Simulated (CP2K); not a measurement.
## Inner-shell spectrum of pyrimidine

Aim: the absorption lines of gas-phase pyrimidine (N K edge), atom by atom, and how they depend on functional, basis and the core-level correction.

Method: linear-response TDDFT with core-valence separation, all-electron GAPW, in CP2K 2026.2.

Most raw output is cut from this account.

## 1. The starting structure

Bond lengths: C1–C2 1.376 Å, C2–N3 1.346 Å, N3–C4 1.342 Å, C4–N5 1.342 Å, C1–C6 1.376 Å, N5–C6 1.346 Å, C1–H7 1.081 Å, C2–H8 1.086 Å, C4–H9 1.084 Å, C6–H10 1.086 Å. Angles: C1–C2–N3 123.5°, C1–C2–H8 121.2°, N3–C2–H8 115.3°, C2–C1–C6 115.6°, C2–C1–H7 122.2°, C6–C1–H7 122.2°, C2–N3–C4 115.6°, N3–C4–N5 126.1°, N3–C4–H9 117.0°, N5–C4–H9 117.0°, C4–N5–C6 115.6°, C1–C6–N5 123.5°, C1–C6–H10 121.2°, N5–C6–H10 115.3°.

## 2. Relaxing the start structure

The start structure is a rough guess, built from the bonding pattern.

The input, run.inp:

```
&GLOBAL
  PROJECT mol
  RUN_TYPE GEO_OPT
  PRINT_LEVEL LOW
  PREFERRED_DIAG_LIBRARY SCALAPACK
&END GLOBAL
&MOTION
  &GEO_OPT
    OPTIMIZER BFGS
    MAX_ITER 60
    MAX_FORCE 6.0E-4
    MAX_DR 6.0E-3
    RMS_DR 3.0E-3
  &END GEO_OPT
&END MOTION
&FORCE_EVAL
  &DFT
    BASIS_SET_FILE_NAME BASIS_MOLOPT_UZH
    POTENTIAL_FILE_NAME POTENTIAL_UZH
    CHARGE 0
    &MGRID
      CUTOFF 320
      REL_CUTOFF 40
    &END MGRID
    &SCF
      EPS_SCF 1.0E-6
      MAX_SCF 60
    &END SCF
    &XC
      &XC_FUNCTIONAL PBE
      &END XC_FUNCTIONAL
    &END XC
  &END DFT
  &SUBSYS
    &CELL
      ABC 12 12 12
      PERIODIC XYZ
    &END CELL
    &TOPOLOGY
      &CENTER_COORDINATES
      &END CENTER_COORDINATES
    &END TOPOLOGY
    &COORD
      C    -1.147100    0.071900    0.000900
      C    -0.488400   -1.136100   -0.005500
      N     0.852700   -1.252100   -0.006800
      C     1.535100   -0.096200   -0.001200
      N     1.002300    1.135900    0.005300
      C    -0.342700    1.188200    0.006200
      H    -2.225500    0.139500    0.001800
      H    -1.035400   -2.074300   -0.010000
      H     2.617300   -0.164000   -0.002100
      H    -0.768300    2.187400    0.011500
    &END COORD
    &KIND C
      BASIS_SET TZV2P-MOLOPT-PBE-GTH-q4
      POTENTIAL GTH-PBE-q4
    &END KIND
    &KIND N
      BASIS_SET TZV2P-MOLOPT-PBE-GTH-q5
      POTENTIAL GTH-PBE-q5
    &END KIND
    &KIND H
      BASIS_SET TZV2P-MOLOPT-PBE-GTH-q1
      POTENTIAL GTH-PBE-q1
    &END KIND
  &END SUBSYS
&END FORCE_EVAL
```

Launch:

```console
> OMP_NUM_THREADS=4 cp2k.psmp -i run.inp -o run.out
```

Elapsed: 2.6 min, on 4 threads of Arm Neoverse V1, shared host; peak memory 1.1 GiB.

The optimisation converged. Bond lengths (Å): C1–C2 1.395, C1–C6 1.395, C2–N3 1.344, N3–C4 1.344, C4–N5 1.344, N5–C6 1.345, C–H 1.089 to 1.093.

## 3. N K edge, PBEh(45%), aug-cc-pVDZ

One atom of each bonding pattern is excited: N3 (bonded to 2 C), counted 2 times.

The input, run.inp:

```
&GLOBAL
  PROJECT mol
  RUN_TYPE ENERGY
  PRINT_LEVEL LOW
  PREFERRED_DIAG_LIBRARY SCALAPACK
&END GLOBAL
&FORCE_EVAL
  &DFT
    BASIS_SET_FILE_NAME EMSL_BASIS_SETS
    POTENTIAL_FILE_NAME POTENTIAL
    AUTO_BASIS RI_XAS MEDIUM
    CHARGE 0
    &MGRID
      CUTOFF 300
      REL_CUTOFF 50
      NGRIDS 5
    &END MGRID
    &QS
      METHOD GAPW
    &END QS
    &POISSON
      PERIODIC NONE
      PSOLVER WAVELET
    &END POISSON
    &SCF
      SCF_GUESS ATOMIC
      EPS_SCF 1.0E-07
      MAX_SCF 60
    &END SCF
    &XC
      &XC_FUNCTIONAL
        &HYB_GGA_XC_PBEH
          _BETA 0.45
        &END HYB_GGA_XC_PBEH
      &END XC_FUNCTIONAL
      &HF
        FRACTION 0.45
        &MEMORY
          MAX_MEMORY 6000
        &END MEMORY
      &END HF
    &END XC
    &XAS_TDP
      &DONOR_STATES
        DEFINE_EXCITED BY_INDEX
        ATOM_LIST 3
        STATE_TYPES 1s
        N_SEARCH 6
        LOCALIZE
      &END DONOR_STATES
      TAMM_DANCOFF T
      N_EXCITED 30
      GRID N 150 200
      &KERNEL
        RI_REGION 3
        &XC_FUNCTIONAL
          &HYB_GGA_XC_PBEH
            _BETA 0.45
          &END HYB_GGA_XC_PBEH
        &END XC_FUNCTIONAL
        &EXACT_EXCHANGE
          FRACTION 0.45
        &END EXACT_EXCHANGE
      &END KERNEL
    &END XAS_TDP
    &LOCALIZE
    &END LOCALIZE
  &END DFT
  &SUBSYS
    &CELL
      ABC 13 13 13
      PERIODIC NONE
    &END CELL
    &TOPOLOGY
      &CENTER_COORDINATES
      &END CENTER_COORDINATES
    &END TOPOLOGY
    &COORD
      C    -1.139485    0.081126    0.000788
      C    -0.494744   -1.155341   -0.039806
      N     0.844312   -1.267182   -0.042642
      C     1.523458   -0.108316   -0.001551
      N     1.016705    1.135180    0.043354
      C    -0.325568    1.213509    0.041990
      H    -2.225747    0.158982    0.000015
      H    -1.059858   -2.090239   -0.072004
      H     2.613680   -0.186573   -0.005260
      H    -0.752753    2.218854    0.075116
    &END COORD
    &KIND C
      BASIS_SET aug-cc-pVDZ
      POTENTIAL ALL
    &END KIND
    &KIND N
      BASIS_SET aug-cc-pVDZ
      POTENTIAL ALL
    &END KIND
    &KIND H
      BASIS_SET aug-cc-pVDZ
      POTENTIAL ALL
    &END KIND
  &END SUBSYS
&END FORCE_EVAL
```

Wall time 44 s (4 threads); peak memory 2 GiB.

174 basis functions. The leading line of an atom is its first one with 35 % of the strongest within 2.5 eV of its lowest line over the strength cut. The first lines with a strength over 0.0015, states within 0.01 eV together:

```
                       atom  energy (eV)  states  strength, one atom
N3 (bonded to 2 C), 2 alike       394.85       1              0.0506
                                  400.60       1              0.0019
                                  401.10       1              0.0018
                                  401.56       1              0.0049
                                  402.09       1              0.0023
                                  402.19       1              0.0020
                                  402.36       1              0.0024
```

On this uncorrected scale the thresholds (GW2X ionisation energy less its shift, from the run below) lie at N3 401.0 eV; lines above them are discretised continuum.

Broadened with Gaussians of full width 0.5 eV, alike atoms added (oscillator strength per eV; rows of zeros left out):

```
E (eV)    sum
394.25  0.004
394.50  0.050
394.75  0.171
395.00  0.147
395.25  0.031
395.50  0.002
397.00  0.001
397.25  0.001
399.75  0.001
400.00  0.005
400.25  0.008
400.50  0.010
400.75  0.009
401.00  0.009
401.25  0.012
401.50  0.019
401.75  0.018
402.00  0.025
402.25  0.032
402.50  0.027
402.75  0.020
403.00  0.019
403.25  0.020
403.50  0.042
403.75  0.066
404.00  0.060
404.25  0.071
404.50  0.072
404.75  0.057
405.00  0.027
405.25  0.018
405.50  0.017
```

## 4. GW2X correction, N K edge

Changed: GW2X switched on. The orbitals of the earlier run with this functional and basis are copied in, so most of the SCF is skipped.

run.inp, as its differences from that of step 3:

```diff
@@ -25,3 +25,3 @@
     &SCF
-      SCF_GUESS ATOMIC
+      SCF_GUESS RESTART
       EPS_SCF 1.0E-07
@@ -64,2 +64,4 @@
       &END KERNEL
+      &GW2X
+      &END GW2X
     &END XAS_TDP
```

The job ended after 14 s (4 threads; peak memory 1.9 GiB).

The closing ENERGY line (-262.710 Ha) differs from the SCF total energy (-264.064 Ha); it is printed after the GW2X step and isn't used here.

Against PBEh(45%) in aug-cc-pVDZ, the leading line moves by +4.90 eV, to 399.75 eV.

```
atom  GW2X shift (eV)  core ionisation energy (eV)  leading line (eV)  term value (eV)
  N3             4.90                       405.85             399.75             6.10
```

## 5. Another functional, N K edge

Changed: functional from PBEh(45%) to PBEh(60%).

run.inp, as its differences from that of step 3:

```diff
@@ -32,3 +32,3 @@
         &HYB_GGA_XC_PBEH
-          _BETA 0.45
+          _BETA 0.60
         &END HYB_GGA_XC_PBEH
@@ -36,3 +36,3 @@
       &HF
-        FRACTION 0.45
+        FRACTION 0.6
         &MEMORY
@@ -57,3 +57,3 @@
           &HYB_GGA_XC_PBEH
-            _BETA 0.45
+            _BETA 0.60
           &END HYB_GGA_XC_PBEH
@@ -61,3 +61,3 @@
         &EXACT_EXCHANGE
-          FRACTION 0.45
+          FRACTION 0.6
         &END EXACT_EXCHANGE
```

Wall time 49 s (4 threads); peak memory 1.9 GiB.

Against PBEh(45%) in aug-cc-pVDZ, the leading line moves by +4.82 eV, to 399.67 eV; the strength of N3's goes from 0.0506 to 0.0586. The next line of N3 over the strength cut lies 6.72 eV higher, against 5.75.

## 6. Another basis, N K edge

Changed: basis from aug-cc-pVDZ to pc-2.

run.inp, as its differences from that of step 3:

```diff
@@ -90,3 +90,3 @@
     &KIND C
-      BASIS_SET aug-cc-pVDZ
+      BASIS_SET pc-2
       POTENTIAL ALL
@@ -94,3 +94,3 @@
     &KIND N
-      BASIS_SET aug-cc-pVDZ
+      BASIS_SET pc-2
       POTENTIAL ALL
@@ -98,3 +98,3 @@
     &KIND H
-      BASIS_SET aug-cc-pVDZ
+      BASIS_SET pc-2
       POTENTIAL ALL
```

Wall time 61 s (4 threads); peak memory 3 GiB.

Against PBEh(45%) in aug-cc-pVDZ, the leading line moves by -0.46 eV, to 394.39 eV; the strength of N3's goes from 0.0506 to 0.0533. The next line of N3 over the strength cut lies 6.27 eV higher, against 5.75.

```
                       atom  energy (eV)  states  strength, one atom
N3 (bonded to 2 C), 2 alike       394.39       1              0.0533
                                  400.66       1              0.0035
                                  401.06       1              0.0102
                                  402.21       1              0.0095
```

## 7. Full TDDFT, N K edge

Changed: the Tamm–Dancoff approximation dropped. The orbitals of the earlier run with this functional and basis are copied in, so most of the SCF is skipped.

run.inp, as its differences from that of step 3:

```diff
@@ -25,3 +25,3 @@
     &SCF
-      SCF_GUESS ATOMIC
+      SCF_GUESS RESTART
       EPS_SCF 1.0E-07
@@ -50,3 +50,3 @@
       &END DONOR_STATES
-      TAMM_DANCOFF T
+      TAMM_DANCOFF F
       N_EXCITED 30
```

Elapsed: 14 s, on 4 threads; peak memory 1.9 GiB.

Against PBEh(45%) in aug-cc-pVDZ, the leading lines stay where they were.

## 8. The N K edge level by level

```
           level  exact exchange (%)  N3 (eV)
       PBEh(45%)                  45   394.85
       PBEh(60%)                  60   399.67
PBEh(45%) + GW2X                  45   399.75
```

Leading lines.

## 9. Outcome

```json
{
  "N 1s ionisation energy, PBEh(45%) + GW2X": "N3 405.85 eV",
  "N K edge, leading lines, PBEh(45%) + GW2X": "N3 399.75 eV"
}
```

What this shows: At the N K edge the leading line of N3 moves from 394.9 eV (PBEh(45%)) to 399.7 eV (PBEh(60%)); with GW2X it lies at 399.8 eV (PBEh(45%)). Lines are vertical, at one geometry, with no vibrational structure. GW2X ionisation energies and lines can be off by 1 to 2 eV either way, and a good line position may hide errors that cancel. These values hold no scalar relativity, about 0.2 eV for N 1s. Rydberg lines, and the discretised continuum above threshold, depend on the basis and the box.

[Logs are printed without paths, hosts, clocks, repeated set-up lines and the standing remarks that a program may print on its own settings, such as how far it seeks lower states.]

[Hosts, paths, dates, database ids (printed as entryN), source tags and the programs' standing remarks are cut or masked in the printed files.]
